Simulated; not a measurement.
# Lattice and modes of ZnS(1−x)Se(x) (zinc blende start), part 2 of 2

Aim: how do volume, mixing energy and zone-centre response change with x in ZnS(1−x)Se(x) (zinc blende start)?

DFT LDA, scalar-relativistic, plane waves, PAW; PAW set soft_1.

So far, highest mode at the zone centre of this cell (no LO-TO term) (cm⁻¹): step 4 (zone-centre modes of the member: x = 0) 335. The relaxed cell has a = 5.567 Å (conventional setting).

### 6. A member of the series: x = 1

The relaxation for x = 1 is finished with tight tolerances.

Input file input.yaml:

```yaml
crystal:
  lattice:
    - [5.5672895205, 0.0, 0.0]
    - [0.0, 5.5672895205, 0.0]
    - [0.0, 0.0, 5.5672895205]
  atoms:
    - { symbol: Zn, position: [0.0, 0.0, 0.0] }
    - { symbol: Zn, position: [0.5, 0.5, 0.0] }
    - { symbol: Zn, position: [0.5, 0.0, 0.5] }
    - { symbol: Zn, position: [0.0, 0.5, 0.5] }
    - { symbol: Se, position: [0.25, 0.25, 0.25] }
    - { symbol: Se, position: [0.75, 0.75, 0.25] }
    - { symbol: Se, position: [0.75, 0.25, 0.75] }
    - { symbol: Se, position: [0.25, 0.75, 0.75] }
kpoints:
  mp_grid: { grid: [6, 6, 6] }
hamiltonian:
  xc: lda
  pseudopotentials: { kind: paw, paw: { folder: soft_1 }, xc_functional: pbe }
scf:
  occupations: { method: fixed }
output:
  forces: true
  stress: true
  eigenvalues: true
relax:
  adjacent_minimum: "off"
  f_tol: 0.001
  max_steps: 60
  cell: { stress_tol: 0.01 }
```

Launch:

```sh
$ dft run input.yaml --threads 4 --pin off --max-ram 16384MiB --backend cpu --events-out ev --progress --plain --runs-dir out
```

Numbers of over 12 decimals in the logs are rounded to 6 here.

Output:

```text
[...]
Crystal: 8 atoms, lattice volume = 172.557 Å³
Basis set: ecut = 420 eV, 3407 PW (Γ)
Bands: 68, of which v1, the nominal top of the filled ones, is band 56 counted from 1 (55 counted from 0)
Symmetry: 96 space group operations
[...]
k-points: 20 of 216 (time reversal used)
[...]
- [0.0, 5.5672895205, 0.0]
    - [0.0, 0.0, 5.5672895205]
  atoms:
    - { symbol: Zn, position: [0.0, 0.0, 0.0] }
    - { symbol: Zn, position: [0.5, 0.5, 0.0] }
    - { symbol: Zn, position: [0.5, 0.0, 0.5] }
    - { symbol: Zn, position: [0.0, 0.5, 0.5] }
    - { symbol: Se, position: [0.25, 0.25, 0.25] }
    - { symbol: Se, position: [0.750000, 0.750000, 0.25] }
    - { symbol: Se, position: [0.750000, 0.25, 0.750000] }
    - { symbol: Se, position: [0.25, 0.750000, 0.750000] }
[key lines of the parts left out:]
SCF converged after 6 iterations
Free energy (F): -34523.445798 eV
Fermi energy:    6.957656 eV
P = ⅓ Tr σ = -0.0010 GPa (-0.010 kbar)
```

The job ended after 13 s (4 threads of Arm Neoverse V2, shared host; peak memory 0.69 GiB; 50 s of CPU time).

Little changed from the start: no atom moved by 0.005 Å and no cell edge by 0.1 %.

The forces vanish by symmetry.

### 7. Modes of this member: x = 1

The zone-centre modes follow for x = 1, with the response to a field. This cell is a multiple of the primitive cell of the parent lattice, whose zone-edge modes fold onto its centre.

input.yaml, as its differences from that of step 6:

```diff
@@ -22,9 +22,6 @@
 output:
-  forces: true
-  stress: true
   eigenvalues: true
-relax:
-  adjacent_minimum: "off"
-  f_tol: 0.001
-  max_steps: 60
-  cell: { stress_tol: 0.01 }
+phonons:
+  method: dfpt
+  dielectric: true
+  rigid_motions: translations
```

Output:

```text
[...]
Crystal: 8 atoms, lattice volume = 172.557 Å³
Basis set: ecut = 420 eV, 3407 PW (Γ), exchange–correlation on 80×80×80 points (8 copies of the dense FFT grid, shifted against one another)
Bands: 68, of which v1, the nominal top of the filled ones, is band 56 counted from 1 (55 counted from 0)
Symmetry: 96 space group operations
k-points: 68 of 216 (irreducible under 2 space group operations, time reversal used)
[...]
optical modes at Γ + LO–TO along q̂ = [1.0000, 0.0000, 0.0000]:
      ω (cm⁻¹)  modes    IR ((D/Å)²/amu)
[...]
optical modes at Γ + LO–TO along q̂ = [0.0000, 1.0000, 0.0000]:
      ω (cm⁻¹)  modes    IR ((D/Å)²/amu)
[...]
optical modes at Γ + LO–TO along q̂ = [0.0000, 0.0000, 1.0000]:
      ω (cm⁻¹)  modes    IR ((D/Å)²/amu)
[...]
205.10      3             0.0000
        217.81      2            20.0086
        223.27      6             0.0000
        252.75      1            10.0043
[key lines of the parts left out:]
SCF converged after 11 iterations
Free energy (F): -34523.445802 eV
Fermi energy:    6.957657 eV
```

Elapsed: 3 min, on 4 threads; peak memory 3.5 GiB; 11 min of CPU time.

Without the LO-TO term. Patterns of degenerate modes are one choice out of their space. Modes at Γ, with each element's share of the kinetic energy:

```csv
mode,frequency (cm⁻¹),Zn %,Se %
1,0.0,45,55
2,0.0,45,55
3,0.0,45,55
4,69.7,60,40
5,69.7,60,40
6,69.7,60,40
7,69.7,60,40
8,69.7,60,40
9,69.7,60,40
10,199.8,0,100
11,199.8,0,100
12,199.8,0,100
13,205.1,100,0
14,205.1,100,0
15,205.1,100,0
16,217.8,55,45
17,217.8,55,45
18,217.8,55,45
19,223.3,40,60
20,223.3,40,60
21,223.3,40,60
22,223.3,40,60
23,223.3,40,60
24,223.3,40,60
```

Levels of the cell without the LO-TO term. Infrared lines, with heights relative to the strongest:

```
position (cm⁻¹)  relative intensity
             70                 0.0
            200                 0.0
            205                 0.0
            218                 100
            223                 0.0
```

Without the field, and with the three translations set apart, the lowest mode of the cell is real, 69.7 cm⁻¹, and the highest lies at 223.3 cm⁻¹.

The log warns of the k mesh: “the force constants stand on the 6×6×6 k-mesh, whose period is 9.37 times the interband length at k = (0.0000, 0.0000, 0.0000), direct gap 1.247 eV, under 14: take them and everything formed from them as unconverged”. So the frequencies of this run count as unconverged too.

### 8. First relaxation: x = 0.5

The cell for x = 0.5 and its atoms are relaxed from a typed start.

System of this step: Zn2SeS. Symmetry: P-4m2, No. 115, tetragonal system. Conventional cell: a = 3.917 Å, b = 3.917 Å, c = 5.540 Å, α = 90.00°, β = 90.00°, γ = 90.00°. Nearest to S lie 4 Zn at 2.40 Å. Nearest to Zn lie 2 S at 2.40 Å and 2 Se at 2.40 Å. Se has 4 Zn at 2.40 Å nearest. Farther neighbours and most contacts between anions are not listed.

Input file input.yaml:

```yaml
crystal:
  lattice:
    - [5.54, 0.0, 0.0]
    - [0.0, 5.54, 0.0]
    - [0.0, 0.0, 5.54]
  atoms:
    - { symbol: S, position: [0.75, 0.25, 0.75] }
    - { symbol: S, position: [0.25, 0.75, 0.75] }
    - { symbol: Zn, position: [0.0, 0.0, 0.0] }
    - { symbol: Zn, position: [0.5, 0.5, 0.0] }
    - { symbol: Zn, position: [0.5, 0.0, 0.5] }
    - { symbol: Zn, position: [0.0, 0.5, 0.5] }
    - { symbol: Se, position: [0.25, 0.25, 0.25] }
    - { symbol: Se, position: [0.75, 0.75, 0.25] }
kpoints:
  mp_grid: { grid: [6, 6, 6] }
hamiltonian:
  xc: lda
  pseudopotentials: { kind: paw, paw: { folder: soft_1 }, xc_functional: pbe }
scf:
  occupations: { method: gaussian, width: 0.02 }
output:
  forces: true
  stress: true
  eigenvalues: true
relax:
  adjacent_minimum: "off"
  f_tol: 0.004
  max_steps: 80
  cell: { stress_tol: 0.04 }
```

Output:

```text
[...]
Crystal: 8 atoms, lattice volume = 170.031 Å³
Basis set: ecut = 420 eV, 3287 PW (Γ)
Bands: 56, of which v1, the nominal top of the filled ones, is band 46 counted from 1 (45 counted from 0)
Symmetry: 16 space group operations
[...]
k-points: 40 of 216 (time reversal used)
[...]
- [5.430967, 0, 0]
    - [0, 5.430967, 0]
    - [0, 0, 5.431891]
  atoms:
    - { symbol: S, position: [0.75, 0.25, 0.750000] }
    - { symbol: S, position: [0.25, 0.75, 0.750000] }
    - { symbol: Zn, position: [0, 0, -0.013383] }
    - { symbol: Zn, position: [0.5, 0.5, -0.013383] }
    - { symbol: Zn, position: [0.5, 0, 0.513383] }
    - { symbol: Zn, position: [0, 0.5, 0.513383] }
    - { symbol: Se, position: [0.25, 0.25, 0.25] }
    - { symbol: Se, position: [0.75, 0.75, 0.25] }
[key lines of the parts left out:]
SCF converged after 7 iterations
Free energy (F): -25496.529545 eV
Fermi energy:    7.510821 eV
P = ⅓ Tr σ = -0.0000 GPa (-0.000 kbar)
```

Elapsed: 56 s, on 4 threads; peak memory 0.74 GiB; 3.6 min of CPU time.

Step by step:

```csv
step,energy less that of the first step (eV),largest force component (eV/Å),pressure (GPa),volume (Å³)
1,0.0000,0.6660,-3.81,170.03
2,-0.1976,0.2762,-1.44,163.49
3,-0.2289,0.0209,0.29,159.63
4,-0.2293,0.0096,-0.05,160.31
5,-0.2294,0.0009,0.00,160.22
6*,-0.2264,0.0010,0.00,160.22
```

Relaxation steps marked * repeat the geometry before them on a plane-wave basis chosen anew for their cell, so energy and pressure can jump there.

Forces are held to the 16 operations that the run works with; a distortion that breaks them can't arise in this run.

| cell as run | before | after | change |
| --- | --- | --- | --- |
| a (Å) | 5.540 | 5.431 | -2.0 % |
| b (Å) | 5.540 | 5.431 | -2.0 % |
| c (Å) | 5.540 | 5.432 | -2.0 % |
| volume (Å³/atom) | 21.25 | 20.03 | -5.8 % |

The atoms that moved most (Å, as changes of fractional coordinates times the final cell):

| atom | dx | dy | dz | length |
| --- | --- | --- | --- | --- |
| Zn6 | 0.000 | 0.000 | 0.073 | 0.073 |
| Zn5 | 0.000 | 0.000 | 0.073 | 0.073 |
| Zn4 | 0.000 | 0.000 | -0.073 | 0.073 |
| Zn3 | 0.000 | 0.000 | -0.073 | 0.073 |

The relaxed structure:

```cif
data_structure
_symmetry_space_group_name_H-M 'P 1'
_symmetry_Int_Tables_number 1
_cell_length_a 5.4310
_cell_length_b 5.4310
_cell_length_c 5.4319
_cell_angle_alpha 90.000
_cell_angle_beta 90.000
_cell_angle_gamma 90.000
_cell_volume 160.22
loop_
_atom_site_label
_atom_site_type_symbol
_atom_site_fract_x
_atom_site_fract_y
_atom_site_fract_z
_atom_site_occupancy
S1 S 0.75000 0.25000 0.75000 1
S2 S 0.25000 0.75000 0.75000 1
Zn3 Zn 0.00000 0.00000 0.98662 1
Zn4 Zn 0.50000 0.50000 0.98662 1
Zn5 Zn 0.50000 0.00000 0.51338 1
Zn6 Zn 0.00000 0.50000 0.51338 1
Se7 Se 0.25000 0.25000 0.25000 1
Se8 Se 0.75000 0.75000 0.25000 1
```

The relaxation ends at 20.03 Å³/atom.

### 9. Relaxation of a member: x = 0.5

The relaxation for x = 0.5 is finished with tight tolerances.

input.yaml, the sections that differ from step 8:

```yaml
crystal:
  lattice:
    - [5.4309667725, 0.0, 0.0]
    - [0.0, 5.4309667725, 0.0]
    - [0.0, 0.0, 5.4318912363]
  atoms:
    - { symbol: S, position: [0.75, 0.25, 0.75] }
    - { symbol: S, position: [0.25, 0.75, 0.75] }
    - { symbol: Zn, position: [0.0, 0.0, -0.0133825962] }
    - { symbol: Zn, position: [0.5, 0.5, -0.0133825962] }
    - { symbol: Zn, position: [0.5, 0.0, 0.5133825962] }
    - { symbol: Zn, position: [0.0, 0.5, 0.5133825962] }
    - { symbol: Se, position: [0.25, 0.25, 0.25] }
    - { symbol: Se, position: [0.75, 0.75, 0.25] }
scf:
  occupations: { method: fixed }
relax:
  adjacent_minimum: "off"
  f_tol: 0.001
  max_steps: 60
  cell: { stress_tol: 0.01 }
# kpoints, hamiltonian, output: as in step 8
```

Output:

```text
[...]
Crystal: 8 atoms, lattice volume = 160.216 Å³
Basis set: ecut = 420 eV, 3119 PW (Γ)
Bands: 56, of which v1, the nominal top of the filled ones, is band 46 counted from 1 (45 counted from 0)
Symmetry: 16 space group operations
[...]
k-points: 40 of 216 (time reversal used)
[...]
atoms:
    - { symbol: S, position: [0.750000, 0.250000, 0.750000] }
    - { symbol: S, position: [0.250000, 0.750000, 0.750000] }
    - { symbol: Zn, position: [0.0, 0.0, -0.013383] }
    - { symbol: Zn, position: [0.500000, 0.500000, -0.013383] }
    - { symbol: Zn, position: [0.500000, 0.0, 0.5133825962] }
    - { symbol: Zn, position: [0.0, 0.500000, 0.5133825962] }
    - { symbol: Se, position: [0.250000, 0.250000, 0.250000] }
    - { symbol: Se, position: [0.750000, 0.750000, 0.250000] }
[key lines of the parts left out:]
SCF converged after 7 iterations
Free energy (F): -25496.529545 eV
Fermi energy:    6.724573 eV
P = ⅓ Tr σ = -0.0000 GPa (-0.000 kbar)
```

Elapsed: 22 s, on 4 threads; peak memory 0.71 GiB; 85 s of CPU time.

Little changed from the start: no atom moved by 0.005 Å and no cell edge by 0.1 %.

The largest force component left is 0.99 meV/Å.

### 10. Modes of this member: x = 0.5

The zone-centre modes follow for x = 0.5, with the response to a field. This cell is a multiple of the primitive cell of the parent lattice, whose zone-edge modes fold onto its centre.

input.yaml, as its differences from that of step 9:

```diff
@@ -22,9 +22,6 @@
 output:
-  forces: true
-  stress: true
   eigenvalues: true
-relax:
-  adjacent_minimum: "off"
-  f_tol: 0.001
-  max_steps: 60
-  cell: { stress_tol: 0.01 }
+phonons:
+  method: dfpt
+  dielectric: true
+  rigid_motions: translations
```

Output:

```text
[...]
Crystal: 8 atoms, lattice volume = 160.216 Å³
Basis set: ecut = 420 eV, 3119 PW (Γ), exchange–correlation on 80×80×80 points (8 copies of the dense FFT grid, shifted against one another)
Bands: 56, of which v1, the nominal top of the filled ones, is band 46 counted from 1 (45 counted from 0)
Symmetry: 16 space group operations
k-points: 112 of 216 (irreducible under 1 space group operation, time reversal used)
[...]
ω (cm⁻¹)  modes    IR ((D/Å)²/amu)
[...]
optical modes at Γ + LO–TO along q̂ = [0.0000, 1.0000, 0.0000]:
      ω (cm⁻¹)  modes    IR ((D/Å)²/amu)
[...]
optical modes at Γ + LO–TO along q̂ = [0.0000, 0.0000, 1.0000]:
      ω (cm⁻¹)  modes    IR ((D/Å)²/amu)
[...]
297.60      2            15.2104
        310.16      1             0.0000
        313.34      2             0.0000
        325.82      1            10.7443
[key lines of the parts left out:]
SCF converged after 13 iterations
Free energy (F): -25496.529548 eV
Fermi energy:    6.724573 eV
```

Elapsed: 5.7 min, on 4 threads; peak memory 4.3 GiB.

Without the LO-TO term. Patterns of degenerate modes are one choice out of their space. The modes at Γ (shares of kinetic energy by element, %):

```
mode  frequency (cm⁻¹)  S %  Zn %  Se %
   1               0.0   13    54    33
   2               0.0   13    54    33
   3               0.0   13    54    33
   4              75.0    0    60    40
   5              79.2    6    67    26
   6              79.2    6    67    26
   7              80.5   11    73    16
   8              80.5   11    73    16
   9              85.9   18    82     0
  10             208.5    0   100     0
  11             210.6    0   100     0
  12             213.3    0   100     0
  13             220.9    1    35    65
  14             223.9    1    25    73
  15             223.9    1    25    73
  16             226.8    0    50    50
  17             226.8    0    50    50
  18             232.2    0    40    60
  19             296.4   86    11     3
  20             297.6   75    23     2
  21             297.6   75    23     2
  22             310.2   82    18     0
  23             313.3   92     8     0
  24             313.3   92     8     0
```

Displacements in mode 4 (75.0 cm⁻¹), the largest set to 1:
```
S1   0.00  0.00  0.00
S2   0.00  0.00  0.00
Zn3  0.67  0.67  0.00
Zn4 -0.67 -0.67  0.00
Zn5  0.67 -0.67  0.00
Zn6 -0.67  0.67  0.00
Se7  0.00  0.00  1.00
Se8  0.00  0.00 -1.00
```

Displacements in mode 17 (226.8 cm⁻¹), the largest set to 1:
```
S1   0.13 -0.03  0.00
S2   0.13 -0.03  0.00
Zn3 -0.51 -0.28  0.00
Zn4 -0.51 -0.28  0.00
Zn5 -0.76  0.63  0.00
Zn6 -0.76  0.63  0.00
Se7  1.00 -0.27  0.00
Se8  1.00 -0.27  0.00
```

Levels of the cell without the LO-TO term. Infrared lines, with heights relative to the strongest:

```csv
position (cm⁻¹),relative intensity
75,0.0
79,0.0
80,0.0
86,0.0
208,0.0
211,0.0
213,0.0
221,36
224,0.0
227,77
232,0.0
296,50
298,100
310,0.0
313,0.0
```

Without the field, and with the three translations set apart, the lowest mode of the cell is real, 75.0 cm⁻¹, and the highest lies at 313.3 cm⁻¹.

The log warns of the k mesh: “the force constants stand on the 6×6×6 k-mesh, whose period is 10.60 times the interband length at k = (0.0000, 0.0000, 0.0000), direct gap 1.572 eV, under 14: take them and everything formed from them as unconverged”. So the frequencies of this run count as unconverged too.

### 11. The series together

The members are set side by side, also those not shown above.

One ordering for each x; the mixing energy is counted from the straight line between the two end members. Cells along the composition range:

```csv
x,space group,mixing energy (meV/atom),volume (Å³/atom),first cell vector (Å),third cell vector (Å),gap on mesh (eV)
0,F-43m,0,18.57,5.297,5.297,2.12
0.25,P-43m,7.68,19.29,5.364,5.364,1.815
0.5,P-4m2,9.83,20.03,5.431,5.432,1.572
0.75,P-43m,7.07,20.79,5.499,5.499,1.408
1,F-43m,0,21.57,5.567,5.567,1.247
```

Levels at the zone centre of the cell, translations apart; modes folded in from the zone edge are among them, so a column need not follow one mode; no LO-TO term but where the field is named. Zone-centre values along the composition range:

```csv
x,lowest level (cm⁻¹),highest level (cm⁻¹),IR-weighted mean mode (cm⁻¹),ε∞,ε0,"largest Born charge in size, a third of the trace (e)","top mode with the field, highest of q along x, y and z (cm⁻¹)"
0,92.41,334.5,290.8,6.178,8.804,1.899,347.1
0.25,82.91,322,279.8,6.486,9.142,1.983,337.3
0.5,75.01,313.3,266,6.806,9.467,2.067,327.5
0.75,72.37,299.8,247.1,7.162,9.813,2.151,315.8
1,69.74,223.3,217.8,7.52,10.13,1.969,252.8
```

### 12. Results

```json
{
 "members": "5",
 "highest level (no LO-TO term), x = 0": "334.5 cm⁻¹",
 "highest level (no LO-TO term), x = 1": "223.3 cm⁻¹"
}
```

**Reading.** The volume departs from the straight line between the end members by at most -0.22 %, at x = 0.5. The mixing energy is largest in size at x = 0.5, +9.8 meV/atom, so these ordered cells lie above the separated end members at zero temperature. The gap on the mesh runs between 1.25 and 2.12 eV, at a semilocal level and read in the zone of the supercell. A cell of 8 atoms repeats one ordering, while a real alloy is disordered, so its lines broaden and gaps and mixing energies differ. With the field response the log warns that the k mesh is coarse for the force constants too, so the frequencies are to be taken as unconverged. These are harmonic frequencies at zero temperature: anharmonic shifts, linewidths and thermal expansion are left out. The PAW files were made for PBE; the program adapts parts of them to the functional of the run, but their partial waves stay those of PBE, an approximation that was not tested in this session.

[Logs are printed without paths, hosts, clocks, repeated set-up lines and the standing remarks that a program may print on its own settings, such as how far it seeks lower states.]

[Hosts, paths, dates, database ids (printed as entryN), source tags and the programs' standing remarks are cut or masked in the printed files.]
